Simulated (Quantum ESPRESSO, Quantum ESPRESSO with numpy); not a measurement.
# Carriers in GaN

How do electrons and holes move in GaN? Find the band edges, their curvature and the transport coefficients against doping.

Main program and level: Quantum ESPRESSO 7.5; DFT PBEsol, scalar-relativistic, plane waves, GBRV ultrasoft pseudopotentials.

Most raw output is cut from this account.

### 1. The starting structure

It takes space group F-43m (No. 216, cubic). Conventional cell: a = 4.500 Å, b = 4.500 Å, c = 4.500 Å, α = 90.00°, β = 90.00°, γ = 90.00°. Nearest to Ga lie 4 N at 1.95 Å. N has 4 Ga at 1.95 Å nearest. Farther neighbours and most contacts between anions are not listed.

Coordinates:

```cif
data_structure
_symmetry_space_group_name_H-M 'F-43m'
_symmetry_Int_Tables_number 216
_cell_length_a 4.5000
_cell_length_b 4.5000
_cell_length_c 4.5000
_cell_angle_alpha 90.000
_cell_angle_beta 90.000
_cell_angle_gamma 90.000
_cell_volume 91.12
loop_
_atom_site_label
_atom_site_type_symbol
_atom_site_symmetry_multiplicity
_atom_site_Wyckoff_symbol
_atom_site_fract_x
_atom_site_fract_y
_atom_site_fract_z
_atom_site_occupancy
Ga1 Ga 4 a 0.00000 0.00000 0.00000 1
N1 N 4 d 0.25000 0.25000 0.75000 1
```

### 2. A first look on a coarse mesh

A cheap first run: it tells metal from semiconductor and sets the mesh and the occupations of what follows.

Input file probe.in:

```
&CONTROL
  calculation = 'scf'
  prefix      = 'x'
  outdir      = './tmp'
  pseudo_dir  = './pseudo'
  tprnfor     = .true.
  tstress     = .true.
  verbosity   = 'high'
/
&SYSTEM
  ibrav       = 0
  nat         = 2
  ntyp        = 2
  ecutwfc     = 45.0
  ecutrho     = 270.0
  occupations = 'smearing'
  smearing    = 'gaussian'
  degauss     = 0.01
/
&ELECTRONS
  conv_thr         = 1.0d-07
  mixing_beta      = 0.7
  electron_maxstep = 100
/
ATOMIC_SPECIES
 Ga     69.7230  Ga.upf
 N      14.0070  N.upf
CELL_PARAMETERS angstrom
     0.000000000    2.250000000    2.250000000
     2.250000000    0.000000000    2.250000000
     2.250000000    2.250000000    0.000000000
ATOMIC_POSITIONS crystal
 Ga     0.000000000   0.000000000   0.000000000
 N      0.250000000   0.250000000   0.250000000
K_POINTS automatic
 8 8 8 0 0 0
```

Launch:

```console
> OMP_NUM_THREADS=1 mpirun -n 8 pw.x -nk 8 -in probe.in > probe.out
```

It took 2.8 s on 8 MPI ranks of Arm Neoverse N1, shared host; peak memory 0.08 GiB.

Numbers from this step:

- free energy: -5920.7751 eV
- energy per atom: -2960.3875 eV
- volume per atom: 11.39 Å³
- pressure: -0.787 GPa
- gap on the ground-state mesh: 1.714 eV

The cell starts near rest (-0.8 GPa), and the mesh shows a gap of 1.71 eV.

### 3. Relaxation

Band edges move by tens of meV for each per cent of volume, so cell and ions are relaxed before anything is read from the bands.

Input file relax.in:

```
&CONTROL
  calculation   = 'vc-relax'
  prefix        = 'x'
  outdir        = './tmp'
  pseudo_dir    = './pseudo'
  tprnfor       = .true.
  tstress       = .true.
  forc_conv_thr = 2.0d-05
  etot_conv_thr = 1.0d-07
  nstep         = 40
/
&SYSTEM
  ibrav       = 0
  nat         = 2
  ntyp        = 2
  ecutwfc     = 45.0
  ecutrho     = 270.0
  occupations = 'fixed'
  nbnd        = 14
/
&ELECTRONS
  conv_thr         = 1.0d-11
  mixing_beta      = 0.7
  electron_maxstep = 100
/
&IONS
/
&CELL
  press_conv_thr = 0.1
/
ATOMIC_SPECIES
 Ga     69.7230  Ga.upf
 N      14.0070  N.upf
CELL_PARAMETERS angstrom
     0.000000000    2.250000000    2.250000000
     2.250000000    0.000000000    2.250000000
     2.250000000    2.250000000    0.000000000
ATOMIC_POSITIONS crystal
 Ga     0.000000000   0.000000000   0.000000000
 N      0.250000000   0.250000000   0.250000000
K_POINTS automatic
 10 10 10 0 0 0
```

Launch:

```console
> OMP_NUM_THREADS=1 mpirun -n 8 pw.x -nk 8 -in relax.in > relax.out
```

Wall time 10 s (8 MPI ranks); peak memory 0.08 GiB; 80 s of CPU time.

Little changed from the start: no atom moved by 0.005 Å and no cell edge by 0.1 %.

Numbers from this step:

* free energy: -5920.7753 eV
* energy per atom: -2960.3876 eV
* volume per atom: 11.36 Å³
* pressure: -0.005 GPa
* gap on the ground-state mesh: 1.732 eV

### 4. Ground state

The self-consistent density of the unstrained cell, on which its band runs build.

Input file scf.in:

```
&CONTROL
  calculation = 'scf'
  prefix      = 'x'
  outdir      = './tmp'
  pseudo_dir  = './pseudo'
  tprnfor     = .true.
  tstress     = .true.
/
&SYSTEM
  ibrav       = 0
  nat         = 2
  ntyp        = 2
  ecutwfc     = 45.0
  ecutrho     = 270.0
  occupations = 'fixed'
  nbnd        = 14
/
&ELECTRONS
  conv_thr         = 1.0d-12
  mixing_beta      = 0.7
  electron_maxstep = 100
/
ATOMIC_SPECIES
 Ga     69.7230  Ga.upf
 N      14.0070  N.upf
CELL_PARAMETERS angstrom
     0.000000000    2.247900438    2.247900438
     2.247900438    0.000000000    2.247900438
     2.247900438    2.247900438    0.000000000
ATOMIC_POSITIONS crystal
 Ga     0.000000000   0.000000000   0.000000000
 N      0.250000000   0.250000000   0.250000000
K_POINTS automatic
 10 10 10 0 0 0
```

Launch:

```console
> OMP_NUM_THREADS=1 mpirun -n 8 pw.x -nk 8 -in scf.in > scf.out
```

It took 4.1 s on 8 MPI ranks; peak memory 0.08 GiB.

Numbers from this step:

```yaml
pressure: -0.006000 GPa
```

At this level the gap is 1.73 eV on the k-mesh of the self-consistent run, which can miss the band edges.

### 5. Band mesh and path

A mesh of 18×18×18 points at fixed density shows where the extrema lie and feeds the interpolation.

Input file nscf.in:

```
&CONTROL
  verbosity = 'high'
  calculation = 'nscf'
  prefix      = 'x'
  outdir      = './tmp'
  pseudo_dir  = './pseudo'
/
&SYSTEM
  nbnd = 20
  ibrav       = 0
  nat         = 2
  ntyp        = 2
  ecutwfc     = 45.0
  ecutrho     = 270.0
  occupations = 'fixed'
/
&ELECTRONS
  diago_full_acc = .true.
  diago_thr_init = 1.0d-9
  conv_thr         = 1.0d-12
  mixing_beta      = 0.7
  electron_maxstep = 100
/
ATOMIC_SPECIES
 Ga     69.7230  Ga.upf
 N      14.0070  N.upf
CELL_PARAMETERS angstrom
     0.000000000    2.247900438    2.247900438
     2.247900438    0.000000000    2.247900438
     2.247900438    2.247900438    0.000000000
ATOMIC_POSITIONS crystal
 Ga     0.000000000   0.000000000   0.000000000
 N      0.250000000   0.250000000   0.250000000
K_POINTS automatic
 18 18 18 0 0 0
```

Launch:

```console
> OMP_NUM_THREADS=1 mpirun -n 8 pw.x -nk 8 -in nscf.in > nscf.out
```

The job ended after 7.2 s (8 MPI ranks; peak memory 0.08 GiB; 56 s of CPU time).

Numbers from this step:

| Item | Value |
| --- | --- |
| gap on the band mesh | 1.732 eV |

### 6. Bands along a path

The levels are followed along a path through the zone.

A path through the symmetry points, for the eye.

bands.in, as its differences from nscf.in of step 5:

```diff
@@ -2,3 +2,3 @@
   verbosity = 'high'
-  calculation = 'nscf'
+  calculation = 'bands'
   prefix      = 'x'
@@ -33,3 +33,12 @@
  N      0.250000000   0.250000000   0.250000000
-K_POINTS automatic
- 18 18 18 0 0 0
+K_POINTS crystal
+ 50
+   0.000000000  0.000000000  0.000000000 1
+  -0.062500000 -0.062500000  0.000000000 1
+  -0.125000000 -0.125000000  0.000000000 1
+  -0.187500000 -0.187500000  0.000000000 1
+  -0.250000000 -0.250000000  0.000000000 1
+  -0.312500000 -0.312500000  0.000000000 1
+  -0.375000000 -0.375000000  0.000000000 1
+  -0.437500000 -0.437500000  0.000000000 1
+      [... 42 more points cut here ...]
```

Launch:

```console
> OMP_NUM_THREADS=1 mpirun -n 8 pw.x -nk 8 -in bands.in > bands.out
```

Run time: 2.9 s. Hardware: 8 MPI ranks; peak memory 0.08 GiB.

Electronic bands along the path, in eV, zero at the Fermi or highest occupied level of the dense run; v1 is the highest filled band, c1 the lowest empty one:

```tsv
point	v3	v2	v1	c1	c2
Γ	0.00	0.00	0.00	1.73	10.26
halfway	-3.44	-1.52	-1.52	4.53	7.36
X	-6.22	-2.76	-2.76	3.23	6.59
halfway	-6.12	-3.42	-2.62	3.83	7.06
U	-5.96	-4.35	-2.22	4.89	7.86
jump to K	-5.96	-4.35	-2.22	4.89	7.86
halfway	-4.23	-2.17	-0.55	5.22	8.45
Γ	0.00	0.00	0.00	1.73	10.26
halfway	-3.90	-0.53	-0.53	4.05	8.72
L	-7.16	-0.99	-0.99	4.61	8.66
halfway	-6.53	-3.06	-1.81	6.62	6.92
W	-5.78	-3.78	-3.73	6.13	8.42
halfway	-6.03	-3.29	-3.25	4.47	7.44
X	-6.22	-2.76	-2.76	3.23	6.59
```

On this path the gap is direct, 1.73 eV, with the valence top at Γ and the conduction bottom at Γ.

### 7. Effective masses

The curvature is taken from levels at small steps around each extremum, in 13 directions and at two step lengths.

Edit bands.in of step 6 so:

```diff
@@ -34,11 +34,11 @@
 K_POINTS crystal
- 50
+ 106
    0.000000000  0.000000000  0.000000000 1
-  -0.062500000 -0.062500000  0.000000000 1
-  -0.125000000 -0.125000000  0.000000000 1
-  -0.187500000 -0.187500000  0.000000000 1
-  -0.250000000 -0.250000000  0.000000000 1
-  -0.312500000 -0.312500000  0.000000000 1
-  -0.375000000 -0.375000000  0.000000000 1
-  -0.437500000 -0.437500000  0.000000000 1
-      [... 42 more points cut here ...]
+   0.000000000  0.002862116  0.002862116 1
+   0.002862116  0.000000000  0.002862116 1
+   0.002862116  0.002862116  0.000000000 1
+   0.002023821  0.002023821  0.004047643 1
+  -0.002023821  0.002023821  0.000000000 1
+   0.002023821  0.004047643  0.002023821 1
+  -0.002023821  0.000000000  0.002023821 1
+      [... 98 more points cut here ...]
```

Wall time 3.8 s (8 MPI ranks); peak memory 0.08 GiB.

Numbers from this step:

* gap: 1.732 eV
* least direct gap at the extrema: 1.732 eV

Principal masses from central differences at 0.008 and 0.03 1/Å; none where several bands meet, where no mass tensor could be fitted or where the gap at the point is too small for a parabola; 0.04 and 0.08 1/Å away from Γ, extrapolated to zero step, since the plane-wave count jumps with k. Band extrema:

```tsv
band	point	k1	k2	k3	valleys in the zone	degeneracy	E - E_VBM (eV)	direct gap there (eV)	m1 (m_e)	m2 (m_e)	m3 (m_e)	DOS mass of one valley (m_e)	conductivity mass (m_e)	non-parabolicity (1/eV)
conduction	Γ	0	0	0	1	1	1.732	1.732	0.157	0.157	0.157	0.157	0.157	-
valence	Γ	0	0	0	1	3	0	1.732	-	-	-	-	-	-
```

Cartesian directions of the cell. Directional masses, by row:

```tsv
band	point	branch from the edge	offset from the edge (eV)	m along 100 (m_e)	m along 010 (m_e)	m along 001 (m_e)	m along 110 (m_e)	m along 101 (m_e)	m along 011 (m_e)	m along 111 (m_e)
conduction	Γ	1	0	0.157	0.157	0.157	0.157	0.157	0.157	0.157
valence	Γ	1	0	0.863	0.863	0.863	5.18	5.18	5.18	1.94
valence	Γ	2	0	0.863	0.863	0.863	0.863	0.863	0.863	1.94
valence	Γ	3	0	0.161	0.161	0.161	0.139	0.139	0.139	0.133
```

Band alignment, in eV, zero at the valence-band maximum:

```tsv
	energy (eV)
conduction Γ	1.73
valence Γ	0.00
valence Γ	0.00
valence Γ	0.00
```

The refined gap is 1.732 eV, within a few meV of the value on the ground-state mesh. The valence top is threefold here, which spin–orbit coupling would split.

### 8. Transport from the interpolated bands

The bands are interpolated by star functions and summed on a fine mesh. With rigid bands and one relaxation time τ, the Seebeck coefficient is free of τ and the conductivities scale with it.

This step: DFT PBEsol, scalar-relativistic, plane waves, GBRV ultrasoft pseudopotentials (Quantum ESPRESSO with numpy post-processing).

This step gave:

```yaml
hole_density_of_states_mass_at_300_k: 2.7 m_e, all valleys
electron_density_of_states_mass_at_300_k: 0.167 m_e, all valleys; rough where light
gap_used: 1.732 eV
```

Rigid bands, constant relaxation time; rows that the mesh does not resolve are left out; x, y and z agree. Transport, by row:

```tsv
T (K)	doping (cm^-3, + holes)	mu - E_VBM (eV)	S x (uV/K)	sigma/tau x (1/(Ω m s))	kappa_e/tau x (W/(m K s))	S² sigma/tau x (W/(m K² s))	R_H, B along z (cm³/C)	Lorenz number (1e-8 V²/K²)	conductivity mass (m_e)	minority/majority carriers	mean S with tau ~ 1/DOS (uV/K)
300	-1.00e21	2.962	-10.7	6.26e19	4.58e14	7.14e9	-0.00615	2.44	0.45	2.00e-51	0.4
300	-3.00e20	2.434	-14.1	2.69e19	1.95e14	5.38e9	-0.0207	2.42	0.314	4.70e-42	-4.2
300	-1.00e20	2.127	-27.2	1.17e19	8.53e13	8.63e9	-0.0626	2.43	0.241	2.10e-36	-2.5
300	1.00e17	0.1813	842.5	3.02e15	1.65e10	2.14e9	70.1	1.82	0.935	1.50e-25	787.1
300	1.00e18	0.1217	644.1	3.02e16	1.65e11	1.25e10	7.01	1.82	0.934	1.50e-27	588.8
300	3.00e18	0.0931	549.6	9.05e16	4.95e11	2.73e10	2.33	1.82	0.934	1.70e-28	494.5
300	1.00e19	0.0615	446.2	3.02e17	1.65e12	6.02e10	0.698	1.82	0.932	1.50e-29	392
300	3.00e19	0.0317	352.5	9.11e17	4.97e12	1.13e11	0.23	1.82	0.928	1.60e-30	300.9
300	1.00e20	-0.0042	251.7	3.08e18	1.68e13	1.95e11	0.0671	1.82	0.915	1.20e-31	207.9
300	3.00e20	-0.0455	163.4	9.43e18	5.27e13	2.52e11	0.0212	1.86	0.896	7.90e-33	133.1
300	1.00e21	-0.1198	80.6	3.12e19	2.01e14	2.03e11	0.00598	2.15	0.902	1.30e-34	58.3
600	-3.00e20	2.428	-30.9	2.66e19	3.85e14	2.55e10	-0.0208	2.41	0.317	4.60e-21	-7.9
600	-1.00e20	2.119	-52.7	1.15e19	1.60e14	3.21e10	-0.0627	2.31	0.244	5.50e-18	-14.1
600	-3.00e19	1.912	-101.5	4.11e18	5.24e13	4.24e10	-0.21	2.12	0.205	9.90e-16	-47.9
600	-3.00e18	1.715	-263.5	4.54e17	5.08e12	3.16e10	-2.1	1.86	0.186	4.50e-13	-209.4
600	-1.00e18	1.652	-354.8	1.53e17	1.68e12	1.92e10	-6.29	1.83	0.185	4.60e-12	-300.7
600	-1.00e17	1.53	-551.6	1.53e16	1.67e11	4.66e9	-62.9	1.82	0.184	4.90e-10	-497.5
600	1.00e17	0.4209	922	3.08e15	3.21e10	2.62e9	62.4	1.74	0.915	4.90e-10	880.3
600	1.00e18	0.3018	723.6	3.08e16	3.21e11	1.61e10	6.24	1.74	0.915	4.90e-12	681.9
600	3.00e18	0.2449	628.9	9.24e16	9.62e11	3.65e10	2.08	1.74	0.915	5.40e-13	587.3
600	1.00e19	0.1823	525.3	3.08e17	3.21e12	8.49e10	0.623	1.74	0.915	4.90e-14	483.8
600	3.00e19	0.1245	430.9	9.24e17	9.66e12	1.72e11	0.207	1.74	0.915	5.30e-15	389.9
600	1.00e20	0.0588	328	3.08e18	3.26e13	3.32e11	0.0618	1.76	0.914	4.50e-16	288.4
600	3.00e20	-0.0076	235.9	9.25e18	1.00e14	5.15e11	0.0202	1.81	0.914	4.10e-17	199.2
600	1.00e21	-0.1029	142.7	3.04e19	3.61e14	6.19e11	0.00585	1.98	0.926	2.00e-18	109.9
900	-3.00e20	2.419	-46.4	2.64e19	5.61e14	5.67e10	-0.0209	2.36	0.321	6.20e-14	-11
900	-1.00e20	2.104	-78.6	1.12e19	2.24e14	6.94e10	-0.0632	2.22	0.251	1.10e-11	-27.6
900	-3.00e19	1.888	-141.6	3.93e18	7.11e13	7.89e10	-0.211	2.01	0.215	5.70e-10	-80.3
900	-1.00e19	1.758	-220	1.39e18	2.36e13	6.73e10	-0.633	1.89	0.203	9.20e-9	-156.6
900	-3.00e18	1.648	-317.2	4.27e17	7.05e12	4.29e10	-2.11	1.83	0.198	1.30e-7	-254.1
900	-1.00e18	1.558	-410	1.43e17	2.34e12	2.41e10	-6.33	1.82	0.197	1.20e-6	-346.9
900	-1.00e17	1.377	-607.4	1.44e16	2.36e11	5.30e9	-63.3	1.82	0.196	1.30e-4	-544.5
900	1.00e17	0.6805	969.7	3.03e15	5.74e10	2.85e9	59	2.11	0.931	1.30e-4	827
900	1.00e18	0.5019	772.6	3.02e16	4.84e11	1.81e10	5.92	1.78	0.932	1.30e-6	729.5
900	3.00e18	0.4166	678	9.08e16	1.45e12	4.17e10	1.97	1.78	0.932	1.40e-7	635.7
900	1.00e19	0.323	574.3	3.02e17	4.84e12	9.98e10	0.592	1.78	0.932	1.30e-8	532.2
900	3.00e19	0.237	479.8	9.07e17	1.45e13	2.09e11	0.197	1.78	0.932	1.40e-9	437.8
900	1.00e20	0.1408	376.7	3.02e18	4.87e13	4.29e11	0.0589	1.79	0.932	1.20e-10	335.2
900	3.00e20	0.0476	283.9	9.04e18	1.48e14	7.29e11	0.0195	1.82	0.935	1.20e-11	243.3
900	1.00e21	-0.0733	187.1	2.98e19	5.16e14	1.04e12	0.00568	1.93	0.946	7.60e-13	148.8
```

Mean of the diagonal. The Seebeck coefficient by p-type doping:

```tsv
p-type doping (cm^-3)	300 K (μV/K)	600 K (μV/K)	900 K (μV/K)
1.0e17	842	922	970
1.0e18	644	724	773
3.0e18	550	629	678
1.0e19	446	525	574
3.0e19	352	431	480
1.0e20	252	328	377
3.0e20	163	236	284
1.0e21	80.6	143	187
```

Table of density of states by energy, zero at the valence-band maximum; read off at these points:

```tsv
energy (eV)	density of states (states/eV/cell)
-1.44	1.39
-1.40	1.40
-1.34	1.41
-1.20	1.37
-1.04	1.45
-1.00	1.38
-0.80	0.854
-0.60	0.668
-0.40	0.523
-0.20	0.331
0.00	0.016
0.20	0
0.40	0
0.60	0
0.80	0
1.00	0
1.20	0
1.40	0
1.60	0
1.80	0.004
2.00	0.008
2.20	0.014
2.40	0.0230
2.60	0.026
2.80	0.0360
3.00	0.044
3.20	0.061
```

Settings: bands on 18×18×18 points, 1247 star functions (5 a point), sums on 108×108×108; no shift of the gap.

The thermal density-of-states mass of electrons, 0.17 mₑ, agrees with 0.16 mₑ from the curvature and the valley count.

### 9. Results

```yaml
gap: 1.732 eV, direct
valence_band_maximum: Γ
conduction_band_minimum: Γ
electron_masses_m: 0.157, 0.157, 0.157
hole_masses_along_100_from_the_top_branch_down_m: 0.863, 0.863, 0.161
hole_masses_along_111_from_the_top_branch_down_m: 1.94, 1.94, 0.133
seebeck_coefficient_at_300_k_p_type_1e19_cm_minus3_x_y_z: 446, 446, 446 µV/K
```

**Reading.** GaN has a direct gap of 1.73 eV at this level, from Γ to Γ, with conductivity masses of 0.16 mₑ (from the curvature) for electrons and 0.93 mₑ (thermal average) for holes. The conduction valley is nearly isotropic. The valence top is 3-fold degenerate, so holes have several branches whose masses depend on direction. Spin–orbit coupling, left out here, would split a branch off, which lowers the hole density of states and the p-type Seebeck coefficient. At 1e20 cm⁻³ and 300 K the power factor over τ is larger for holes, by a factor of 23; equal relaxation times are assumed, which favours heavy bands. In a two-band k·p picture mₑ/m* = 1 + E_P/E_g, which gives a Kane energy of 9 eV: the mass scales with the gap, so a level that opens the gap makes the electrons heavier. Between 1e17 and 1e18 cm⁻³ the Seebeck coefficient of holes falls by 198 µV/K, the (k/e) ln 10 = 198 µV/K a decade of a non-degenerate gas. Semilocal functionals usually give gaps that are too small, and light masses that are too light along with them. Spin–orbit coupling is left out, which can shift and split bands of the heavier elements.

[Launcher and loader lines and one remark on files are left out of these logs.]

[Logs are printed without paths, hosts, clocks, repeated set-up lines and the standing remarks that a program may print on its own settings, such as how far it seeks lower states.]

[Hosts, paths, dates, database ids (printed as entryN), source tags and the programs' standing remarks are cut or masked in the printed files.]
